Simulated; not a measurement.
**Ionisation potential and electron affinity of WS2/WSe2 (heterobilayer)**

Aim: where the band edges of WS2/WSe2 (heterobilayer) lie below the vacuum, level by level.

Calculated with an electronic-structure code; density functionals and G0W0, plane waves, PAW, Coulomb interaction cut off across the vacuum.

**1. Set-up**

The cell holds 6 atoms: 2 W, 2 S and 2 Se. Cell: a = 3.219 Å, b = 3.219 Å, c = 42.200 Å, α = 90.0°, β = 90.0°, γ = 120.0°. Regions: layer 1 (WS2), 3 atoms (1 W and 2 S); layer 2 (WSe2), 3 atoms (1 W and 2 Se). Vacuum lies along c.

As a file:

```cif
data_structure
_symmetry_space_group_name_H-M 'P 1'
_symmetry_Int_Tables_number 1
_cell_length_a 3.2190
_cell_length_b 3.2190
_cell_length_c 42.2000
_cell_angle_alpha 90.000
_cell_angle_beta 90.000
_cell_angle_gamma 120.000
_cell_volume 378.69
loop_
_atom_site_label
_atom_site_type_symbol
_atom_site_fract_x
_atom_site_fract_y
_atom_site_fract_z
_atom_site_occupancy
W1 W 0.33333 0.66667 0.42457 1
S2 S 0.66667 0.33333 0.46135 1
S3 S 0.66667 0.33333 0.38772 1
W4 W 0.66667 0.33333 0.57177 1
Se5 Se 0.00000 0.00000 0.61228 1
Se6 Se 0.00000 0.00000 0.53131 1
```

The structure was relaxed with PBE-D3(BJ). In the band run's own cell and settings the largest force is 0.13 eV/Å. The runs that relaxed it are not among those shown. Spin-orbit coupling is left out unless a step names it. The default PAW set here is soft_1. Its files were made with PBE. The Coulomb interaction is cut off across the vacuum.

**2. PBE, 9×9×1 mesh**

The cheap functional maps the bands first; the places of the edges decide which points the dearer methods must see.

This step: DFT, PBE, plane waves, PAW.

Input file input.yaml:

```yaml
crystal:
  lattice:
    - [3.2190022178, 0.0, 0.0]
    - [-1.6095011089, 2.7877376955, 0.0]
    - [0.0, 0.0, 42.2]
  atoms:
    - { symbol: W, position: [0.3333333333, 0.6666666667, 0.4245745955] }
    - { symbol: S, position: [0.6666666667, 0.3333333333, 0.4613509029] }
    - { symbol: S, position: [0.6666666667, 0.3333333333, 0.3877223768] }
    - { symbol: W, position: [0.6666666667, 0.3333333333, 0.5717748791] }
    - { symbol: Se, position: [0.0, 0.0, 0.6122776232] }
    - { symbol: Se, position: [0.0, 0.0, 0.5313146296] }
  periodic: [true, true, false]
kpoints:
  mp_grid: { grid: [9, 9, 1] }
  band_path:
    path:
      - [0, 0, 0]
      - [0.5, 0, 0]
      - [0.3333333333333, 0.3333333333333, 0]
      - [0, 0, 0]
    npoints: 10
hamiltonian:
  xc: pbe
  pseudopotentials: { kind: paw, paw: { folder: "./paw" } }
scf:
  occupations: { method: fermi_dirac, width: 0.02 }
  n_extra_bands: 6
output:
  eigenvalues: true
  forces: true
  stress: true
  write_density: true
  write_potential: true
  elf: true
  volumetric_format: npy
```

Run with:

```
$ dft run input.yaml --threads 3 --pin off --max-ram 92160MiB --backend cuda --events-out ev --progress --plain --runs-dir out --devices 1 --max-vram 13GiB
```

Numbers of over 12 decimals in the logs are rounded to 6 here.

What it wrote:

```text
scf.n_extra_bands = 6 over 36 filled bands (N_el = 72.0): the run solves 42 bands
GPUs: using 1 of 1 available (devices: 1).
Engine: dft, x86_64-unknown-linux-gnu
Pseudopotentials: kind: paw
Pseudopotential: W, paw, valence charge 14, recommended cutoff 420 eV (normal), <dir>
Pseudopotential: S, paw, valence charge 6, recommended cutoff 420 eV (normal), <dir>
Pseudopotential: Se, paw, valence charge 16, recommended cutoff 420 eV (normal), <dir>
Functional definition: PBE
  parameter kappa = 0.804
  parameter beta = 0.066725
  exchange = pbe_x(kappa = kappa, mu = beta*pi^2/3)
  correlation = pbe_c(beta = beta)
device memory: the entry about to start is reckoned to put 6.1 GiB on a device that reports 55.4 GiB free (of which the cap on the GPU budget leaves the run 13.0 GiB)
GPU FFT provider: cuFFT
GPU libraries: cuBLAS 13.8.2, cuFFT 12.4.0, cuSOLVER 12.3.4
Crystal: 6 atoms, lattice volume = 378.692 Å³
Basis set: ecut = 420 eV, 7521 PW (Γ), exchange–correlation on 48×48×576 points (8 copies of the dense FFT grid, shifted against one another)
Bands: 42, of which v1, the nominal top of the filled ones, is band 36 counted from 1 (35 counted from 0)
Symmetry: 6 space group operations
Space group: P3m1 (ITA 156), of the structure as read, at distance tolerance 7.2e-5 Å
k-points: 12 of 81 (time reversal used)
Non-local potential: W, projectors of the file, l = 0: 3, l = 1: 2, l = 2: 2, l = 3: 1
Non-local potential: S, projectors of the file, l = 0: 2, l = 1: 2, l = 2: 1
Non-local potential: Se, projectors of the file, l = 0: 2, l = 1: 2, l = 2: 3, l = 3: 1
PAW form: soft (Blöchl's): semilocal exchange-correlation on the pseudo side does not see the compensation charge
PAW one-centre angular grid: W, 590 points (default); XC on 64 Gauss nodes
PAW one-centre angular grid: S, 110 points (default); XC on 64 Gauss nodes
PAW one-centre angular grid: Se, 590 points (default); XC on 64 Gauss nodes
Initial wavefunctions: pseudopotential atomic-orbital guess
GPU buffer pool allocated for 165888 grid points (all kernels)
GPU transforms: local potential and band sums: pruned to the plane-wave sphere, on 24×24×288
Functional: x = pbe(κ = 0.804, μ = 0.219515), c = pbe(β = 0.066725)
SCF iter   1: F=—  HF=-33518.857003 eV  |F-HF|=—  |Δ(HF+E_count)|=         —  Δρ=2.24e-2  dr2=2.64e0  ethr=3.10e-3  ⟨swp⟩=15.2  Hψ=3195  notcnv=0
preconditioner: auto → Resta (q_TF=auto, 2.069 Å⁻¹)  ε∞=2.9  [insulator: Δε(μ)=1.131 eV  Ē_g=8.417 eV  σ=0.020 eV  W_gap=1.00  n_scr=26 (ndim 8)  ℏωp=11.4 eV  f_vac=0.688  D(μ)=0.00/eV (n_scr^D=0)  ε∞_Penn≈2.9  vacuum switching on, ρ_ref=5.1e-3 e/Å³]
SCF iter   2: F=—  HF=-33518.251147 eV  |F-HF|=—  |Δ(HF+E_count)|=   6.06e-1  Δρ=1.09e-2  dr2=6.25e-1  ethr=3.10e-3  ⟨swp⟩=3.6  Hψ=1028  notcnv=0  defer=18
SCF iter   3: F=—  HF=-33518.175929 eV  |F-HF|=—  |Δ(HF+E_count)|=   7.52e-2  Δρ=6.03e-3  dr2=2.56e-1  ethr=8.69e-4  ⟨swp⟩=4.2  Hψ=1321  notcnv=0  defer=18
SCF iter   4: F=—  HF=-33518.144118 eV  |F-HF|=—  |Δ(HF+E_count)|=   3.18e-2  Δρ=1.99e-3  dr2=2.97e-2  ethr=3.56e-4  ⟨swp⟩=4.6  Hψ=1175  notcnv=0  defer=18
SCF iter   5: F=—  HF=-33518.145267 eV  |F-HF|=—  |Δ(HF+E_count)|=   1.15e-3  Δρ=1.18e-3  dr2=3.10e-2  ethr=4.12e-5  ⟨swp⟩=5.2  Hψ=1118  notcnv=0  defer=18
SCF iter   6: F=—  HF=-33518.143241 eV  |F-HF|=—  |Δ(HF+E_count)|=   2.03e-3  Δρ=6.73e-4  dr2=5.85e-3  ethr=4.12e-5  ⟨swp⟩=3.2  Hψ=719  notcnv=0  defer=18
SCF iter   7: F=—  HF=-33518.142842 eV  |F-HF|=—  |Δ(HF+E_count)|=   4.00e-4  Δρ=2.09e-4  dr2=3.26e-4  ethr=8.13e-6  ⟨swp⟩=3.0  Hψ=810  notcnv=0  defer=18
SCF iter   8: F=—  HF=-33518.142912 eV  |F-HF|=—  |Δ(HF+E_count)|=   7.09e-5  Δρ=1.14e-4  dr2=2.64e-4  ethr=4.53e-7  ⟨swp⟩=3.1  Hψ=992  notcnv=0  defer=18
SCF iter   9: F=—  HF=-33518.142841 eV  |F-HF|=—  |Δ(HF+E_count)|=   7.19e-5  Δρ=5.17e-5  dr2=2.52e-5  ethr=3.67e-7  ⟨swp⟩=2.8  Hψ=719  notcnv=0  defer=18
SCF iter  10: F=—  HF=-33518.143250 eV  |F-HF|=—  |Δ(HF+E_count)|=   4.10e-4  Δρ=1.56e-5  dr2=1.16e-6  ethr=3.50e-8  ⟨swp⟩=3.1  Hψ=883  notcnv=0  defer=18
SCF iter  11: F=—  HF=-33518.143251 eV  |F-HF|=—  |Δ(HF+E_count)|=   6.82e-7  Δρ=4.25e-6  dr2=1.44e-7  ethr=1.61e-9  ⟨swp⟩=3.0  Hψ=1101  notcnv=0  defer=18
SCF iter  12: F=-33518.143251 eV  HF=-33518.143251 eV  |F-HF|=7.39e-9  |Δ(HF+E_count)|=   6.74e-8  Δρ=1.98e-6  dr2=3.09e-8  ethr=1.39e-10  ⟨swp⟩=29.8  Hψ=6418  notcnv=0
SCF 1 converged in 12 iterations: F = -33518.143251 eV  dr2 = 3.09e-8
[...]
device memory: the entry about to start is reckoned to put 4.0 GiB on a device that reports 52.0 GiB free (of which the cap on the GPU budget leaves the run 13.0 GiB)
NSCF: frozen V_eff on 31 k-points
WARN: The input density's exchange-correlation potential varies sharply where the density is thin. Do not read a vacuum level from v_tot or v_xc, or from such a field of the output density. On a cell that repeats whose density bears no net charge and no dipole along the vacuum's axis use v_es (v_loc + v_h of the components); under efield.dipole_correction with no amplitude use v_es + v_field, which holds any external [...]
SCF converged after 12 iterations
Free energy (F): -33518.143251 eV
Harris-Foulkes:  -33518.143251 eV  (|F-HF|=7.39e-9)
Internal energy: -33518.143251 eV  (E = F + TS)
E sigma→0 (E₀):  -33518.143251 eV
Fermi energy:    -4.549057 eV
--- Per-component energies (eV) ---
  E_band       = -2279.332885
  E_kinetic    = 1279.283285
  E_local      = -362064.272262  (includes V_loc(G=0)·N_el)
  E_nonlocal   = -690.157768
  E_hartree    = 180362.813537
  E_xc         = -884.958612
  E_vxc        = -811.129757  (∫ρ·V_xc dr)
  E_paw        = -22632.048975  (= ΣΔE_a)
  E_vpaw       = -718.666161  (= ΣTr[D̂ρ^β])
  E_aug_tail   = -0.000421  (compensation charges beyond the density's cutoff)
  E_ewald      = 171111.197966
  E_smearing   = -0.000000  (= −TS)
  E_closure    = -0.000000  (closes the sum)
  Σ components = -33518.143251   (vs F -33518.143251, Δ=0.00e0)
--- Forces (eV/Å), atoms counted from 1 ---
  atom   1  W      0.00000000    -0.00000000    -0.08965188
  atom   2  S     -0.00000000     0.00000000    -0.02485002
  atom   3  S      0.00000000     0.00000000    -0.11191762
  atom   4  W      0.00000000    -0.00000000     0.07915776
  atom   5  Se     0.00000000     0.00000000     0.13254598
  atom   6  Se     0.00000000     0.00000000     0.01471491
  max |Σ_I F_I| component: 8.65e-7 eV/Å
--- 2D stress c σ (N/m, compression-positive) ---
        4.303562       0.000000       0.000000
        0.000000       4.303562       0.000000
        0.000000       0.000000       0.000000
  P = ½ c Tr σ = 4.3036 N/m
--- Band table (eV; the first three rows and the last of 12) ---
  k-point 0: bands = [... 32 lower, -6.0510, -6.0510, -5.8562, -5.0619, -2.8994, -2.8994, -2.6980, -2.6980, ... 2 higher]
  k-point 1: bands = [... 32 lower, -6.3777, -6.1664, -5.8778, -5.3375, -3.0353, -2.9630, -2.8711, -2.5490, ... 2 higher]
  k-point 2: bands = [... 32 lower, -6.6626, -6.5378, -6.2767, -6.0082, -3.4466, -3.1573, -3.0296, -2.6453, ... 2 higher]
  k-point 11: bands = [... 32 lower, -7.8808, -7.6706, -5.6917, -5.0785, -4.0349, -3.1126, -2.5099, -2.3509, ... 2 higher]
```

The job ended after 21 s (1 × NVIDIA H100 80GB HBM3 (shared by 6 runs) with 3 threads of AMD EPYC 7R13 (Zen 3), shared host; peak memory 1.1 GiB).

Reading the cycles: dr2 is the Hartree energy of the density residual (eV), the measure of convergence; HF is the Harris–Foulkes estimate of the energy, which meets the free energy F at convergence.

This step gave:

```yaml
filled_bands: 36
gap: 1.027 eV
valence_top_at: Γ
conduction_bottom_at: K
least_direct_gap: 1.044 eV
cell_height: 42.2 Å
thickness_between_outer_atoms: 9.476 Å
ionisation_potential_top_face: 4.974 eV
electron_affinity_top_face: 3.947 eV
```

The gap is indirect, with the least direct gap 0.017 eV higher.

The planar mean of the electrostatic potential energy oscillates, so the rows of the table below give means over windows of 1 Å about each position, cut where the curve ends. Its maxima inside the range that stand out by 2 % of the span (Å: eV): -4.1: -12.4, -2.3: -12.6, -0.1: -1.15. Its minima: -4.5: -14.1, -3.2: -20.0, -1.8: -14.1, 3.1: -19.2.

Table of planar mean of the electrostatic potential energy by height above the sheet's middle; means over each step:

| height above the sheet's middle (Å) | planar mean of the electrostatic potential energy (eV) |
| --- | --- |
| -11 | 0.0881 |
| -10 | 0.0881 |
| -9 | 0.0879 |
| -8 | 0.0850 |
| -7 | 0.0251 |
| -6 | -1.36 |
| -5 | -11.2 |
| -4 | -14.3 |
| -3 | -18.3 |
| -2 | -13.5 |
| -1 | -7.25 |
| 0 | -2.07 |
| 1 | -8.09 |
| 2 | -11.1 |
| 3 | -18.0 |
| 4 | -11.5 |
| 5 | -8.29 |
| 6 | -2.00 |
| 7 | -0.183 |
| 8 | -0.0934 |
| 9 | -0.0885 |
| 10 | -0.0882 |
| 11 | -0.0881 |

**3. HSE06, 9×9×1 mesh**

HSE06 mixes in a quarter of exact exchange at short range. Exchange couples all pairs of k points, which makes a full band path dear, so levels are read on the mesh and at chosen points.

This step: DFT, HSE06, plane waves, PAW.

Edit input.yaml of step 2 so:

```diff
@@ -16,13 +16,9 @@
   band_path:
-    path:
-      - [0, 0, 0]
-      - [0.5, 0, 0]
-      - [0.3333333333333, 0.3333333333333, 0]
-      - [0, 0, 0]
-    npoints: 10
+    path: [[0.0, 0.0, 0.0], [0.5, 0.0, 0.0], [0.3333333333, 0.3333333333, 0.0]]
+    npoints: 1
 hamiltonian:
-  xc: pbe
+  xc: hse06
   pseudopotentials: { kind: paw, paw: { folder: "./paw" } }
 scf:
-  occupations: { method: fermi_dirac, width: 0.02 }
+  occupations: { method: fixed }
   n_extra_bands: 6
@@ -30,7 +26 @@
   eigenvalues: true
-  forces: true
-  stress: true
-  write_density: true
-  write_potential: true
-  elf: true
-  volumetric_format: npy
```

What it wrote:

```text
[...]
GPUs: using 1 of 1 available (devices: 1).
[...]
davidson cushion auto → on  (no smearing: the cushion is to keep the highest requested band from converging to the state above it; pin scf.eigensolver.cushion to override)
[...]
GPU FFT provider: cuFFT
GPU libraries: cuBLAS 13.8.2, cuFFT 12.4.0, cuSOLVER 12.3.4
Crystal: 6 atoms, lattice volume = 378.692 Å³
Basis set: ecut = 420 eV, 7521 PW (Γ)
Bands: 42, of which v1, the nominal top of the filled ones, is band 36 counted from 1 (35 counted from 0)
Symmetry: 6 space group operations
[...]
k-points: 12 of 81 (time reversal used)
[...]
GPU buffer pool allocated for 165888 grid points (all kernels)
[...]
iter 1 solved again at ethr=3.55e-3 eV; its pass at ethr=1.00e-1 eV (dr2=2.56e0 eV) is discarded
[...]
NSCF: frozen V_eff on 3 k-points
hybrid SCF converged: 2 outer / 15 inner (+12 warm-up), last move |dexx| = 2.70e-6 eV, tail = 1.13e-7 eV
Stability not checked: this state was not tested for a lower state beside it, because the functional holds exact exchange (a hybrid, or Hartree-Fock), whose exchange loop this test does not read (fock_operator; see scf.lower_state_search)
Free energy (F): -33524.024098 eV
Frozen-core exchange: fock
[...]
Internal energy: -33524.024098 eV  (E = F + TS)
E sigma→0 (E₀):  -33524.024098 eV
Fermi energy:    -5.452029 eV
[...]
--- Band table (eV; the first three rows and the last of 12) ---
  k-point 0: bands = [... 32 lower, -6.5554, -6.5554, -6.3173, -5.4560, -2.6085, -2.6085, -2.4389, -2.4389, ... 2 higher]
  k-point 1: bands = [... 32 lower, -6.9220, -6.7241, -6.3558, -5.7643, -2.7955, -2.6825, -2.6340, -2.2256, ... 2 higher]
  k-point 2: bands = [... 32 lower, -7.3041, -7.1649, -6.8172, -6.5060, -3.2632, -2.9488, -2.8047, -2.3387, ... 2 higher]
  k-point 11: bands = [... 32 lower, -8.7149, -8.4202, -6.1058, -5.4520, -4.0008, -2.9629, -2.2239, -1.9981, ... 2 higher]
  the weakly bound empty levels are not read free of the cell's end (exact_exchange)
```

Run time: 52 s. Hardware: 1 × NVIDIA H100 80GB HBM3 (shared by 6 runs) with 3 threads; peak memory 2.1 GiB.

Numbers from this step:

```
gap                             : 1.451 eV
valence top at                  : K
conduction bottom at            : K
least direct gap                : 1.451 eV
cell height                     : 42.2 Å
thickness between outer atoms   : 9.476 Å
ionisation potential (top face) : 5.382 eV
electron affinity (top face)    : 3.931 eV
exact-exchange fraction         : 0.25
```

The gap stands +0.42 eV against PBE, and the valence top moves to (0.333, 0.333, 0.000).

**4. G0W0@PBE, 340 bands, 9×9×1 mesh**

Now the one-shot GW correction: screening in the RPA, then the self-energy of the levels asked for.

This step: G0W0 on PBE, plane waves, PAW.

Edit input.yaml of step 3 so:

```diff
@@ -15,7 +15,4 @@
   mp_grid: { grid: [9, 9, 1] }
-  band_path:
-    path: [[0.0, 0.0, 0.0], [0.5, 0.0, 0.0], [0.3333333333, 0.3333333333, 0.0]]
-    npoints: 1
 hamiltonian:
-  xc: hse06
+  xc: pbe
   pseudopotentials: { kind: paw, paw: { folder: "./paw" } }
@@ -23,4 +20,7 @@
   occupations: { method: fixed }
-  n_extra_bands: 6
-output:
-  eigenvalues: true
+gw:
+  n_empty_bands: 304
+  ecut_chi: 50
+  qp_bands: [v2, c2]
+  qp_kpoints: band_edges
+  screening: { model: contour_deformation }
```

What it wrote:

```text
GPUs: using 1 of 1 available (devices: 1).
[...]
GPU FFT provider: cuFFT
GPU libraries: cuBLAS 13.8.2, cuFFT 12.4.0, cuSOLVER 12.3.4
Crystal: 6 atoms, lattice volume = 378.692 Å³
Basis set: ecut = 420 eV, 7521 PW (Γ)
Bands: 44, of which v1, the nominal top of the filled ones, is band 36 counted from 1 (35 counted from 0)
Symmetry: 6 space group operations
[...]
k-points: 12 of 81 (time reversal used)
[...]
1    38     -2.9631   -13.7761    -3.7482   -18.3001  0.7481    -2.1712    -2.1873  root
[...]
11    35     -5.6918   -18.8504     0.6700   -18.2848  0.7482    -5.5875    -5.5873  root
    11    36     -5.0787   -18.3621     0.7391   -17.6792  0.7503    -5.0225    -5.0224  root
    11    37     -4.0349   -15.7692    -3.1839   -19.6910  0.7488    -3.2854    -3.2969  root
    11    38     -3.1127   -15.7439    -3.4930   -19.9567  0.7463    -2.3812    -2.3930  root
[key lines of the parts left out:]
SCF converged after 11 iterations
Free energy (F): -33518.143309 eV
Fermi energy:    -5.062023 eV
```

It took 70 s on 1 × NVIDIA H100 80GB HBM3 (shared by 6 runs) with 3 threads; peak memory 1.9 GiB; 69 s of CPU time.

This step gave:

```
bands summed                                 : 340
plane waves in the screening matrix          : 283
G0W0 gap on the mesh                         : 1.649 eV
k of the valence top                         : 0, 0, 0
k of the conduction bottom                   : 0.3333, 0.3333, 0
starting gap on the mesh                     : 1.027 eV
least direct G0W0 gap on the computed points : 1.725 eV
```

The gap on the mesh goes from 1.03 eV to 1.65 eV, a correction of +0.62 eV. Between the two edge states, bare exchange in place of the xc potential would open the gap by 4.70 eV, and correlation takes back 4.08 eV.

**5. G0W0@PBE, 770 bands, 9×9×1 mesh**

Bands and screening cutoff are moved together, since each hides the error of the other.

Edit input.yaml of step 4 so:

```diff
@@ -20,5 +20,6 @@
   occupations: { method: fixed }
+  convergence: { dr2_threshold: 1.0e-10 }
 gw:
-  n_empty_bands: 304
-  ecut_chi: 50
+  n_empty_bands: 734
+  ecut_chi: 90.0
   qp_bands: [v2, c2]
```

What it wrote:

```text
GPUs: using 1 of 1 available (devices: 1).
[...]
GPU FFT provider: cuFFT
GPU libraries: cuBLAS 13.8.2, cuFFT 12.4.0, cuSOLVER 12.3.4
Crystal: 6 atoms, lattice volume = 378.692 Å³
Basis set: ecut = 420 eV, 7521 PW (Γ)
Bands: 44, of which v1, the nominal top of the filled ones, is band 36 counted from 1 (35 counted from 0)
Symmetry: 6 space group operations
[...]
k-points: 12 of 81 (time reversal used)
[...]
1    38     -2.9628   -13.7761    -4.0308   -18.3001  0.7423    -2.4638    -2.4696  root
[...]
11    35     -5.6915   -18.8504     0.3884   -18.2847  0.7427    -5.8692    -5.8687  root
    11    36     -5.0783   -18.3621     0.4629   -17.6792  0.7454    -5.2990    -5.2983  root
    11    37     -4.0345   -15.7691    -3.4763   -19.6910  0.7422    -3.5852    -3.5889  root
    11    38     -3.1124   -15.7440    -3.7927   -19.9567  0.7396    -2.6888    -2.6924  root
[key lines of the parts left out:]
SCF converged after 16 iterations
Free energy (F): -33518.143309 eV
Fermi energy:    -5.061708 eV
```

Wall time 3.1 min (1 × NVIDIA H100 80GB HBM3 (shared by 6 runs) with 3 threads); peak memory 3.7 GiB.

Numbers from this step:

| Item | Value |
| --- | --- |
| bands summed | 770 |
| plane waves in the screening matrix | 791 |
| G0W0 gap on the mesh | 1.669 eV |
| k of the valence top | 0, 0, 0 |
| k of the conduction bottom | 0.3333, 0.3333, 0 |
| starting gap on the mesh | 1.027 eV |
| least direct G0W0 gap on the computed points | 1.709 eV |

Against the run with 9×9×1 mesh, 304 empty bands, screening to 50 eV, the gap moves by +0.019 eV.

**6. Edges on one scale**

Energies in eV below the vacuum level of the top face. Times are wall times on 1 × NVIDIA H100 80GB HBM3 (shared by 6 runs) with 3 threads of AMD EPYC 7R13 (Zen 3), shared host. The host was busy with other work, so they are no guide to cost.

| level | mesh | ionisation potential | electron affinity | difference | time |
| --- | --- | --- | --- | --- | --- |
| PBE | 9×9×1 | 4.97 | 3.95 | 1.03 | 21 s |
| HSE06 | 9×9×1 | 5.38 | 3.93 | 1.45 | 52 s |
| G0W0@PBE, 340 bands | 9×9×1 | 4.86 | 3.21 | 1.65 | 70 s |
| G0W0@PBE, 770 bands | 9×9×1 | 5.17 | 3.50 | 1.67 | 3.1 min |

**7. Summary of results**

* PBE: IP 4.97 eV, EA 3.95 eV
* HSE06: IP 5.38 eV, EA 3.93 eV
* G0W0@PBE, 770 bands (short of the band limit): IP 5.17 eV, EA 3.50 eV
* estimated G0W0 limit: IP 5.42 eV, EA 3.73 eV
* known limits: not at the basis limit; coarse mesh for a sheet; no spin-orbit coupling

What this shows: From 340 to 770 bands the ionisation potential grows by +0.31 eV while the gap changes by +0.02 eV. A line in one over the bands estimates limits of 5.42 eV and 3.73 eV. Against PBE, G0W0 at that limit moves the valence edge by −0.44 eV and the conduction edge by +0.22 eV. The sheet has a dipole: the vacuum levels of its two faces differ (by 0.18 eV in one of the runs), so the bottom face's values shift. Absolute G0W0 levels, the valence edge above all, usually converge more slowly with bands than the gap, and all values hold for this one mesh. The mesh in the plane is coarse for a sheet; gap and any exciton binding can still move on denser ones. The many-body steps are scalar-relativistic: spin-orbit coupling is not in them.

[Paths, hosts, dates, memory and timing lines, banners, echoed tables and standing remarks are left out of the program output.]

[Logs are printed without paths, hosts, clocks, repeated set-up lines and the standing remarks that a program may print on its own settings, such as how far it seeks lower states.]

[Runs of the session that timed out or met a known fault of the program may be left out.]

[Cells called generated may have been cut or substituted from an entry of the Crystallography Open Database or the Materials Project.]

[Hosts, paths, dates, database ids (printed as entryN), source tags and the programs' standing remarks are cut or masked in the printed files.]
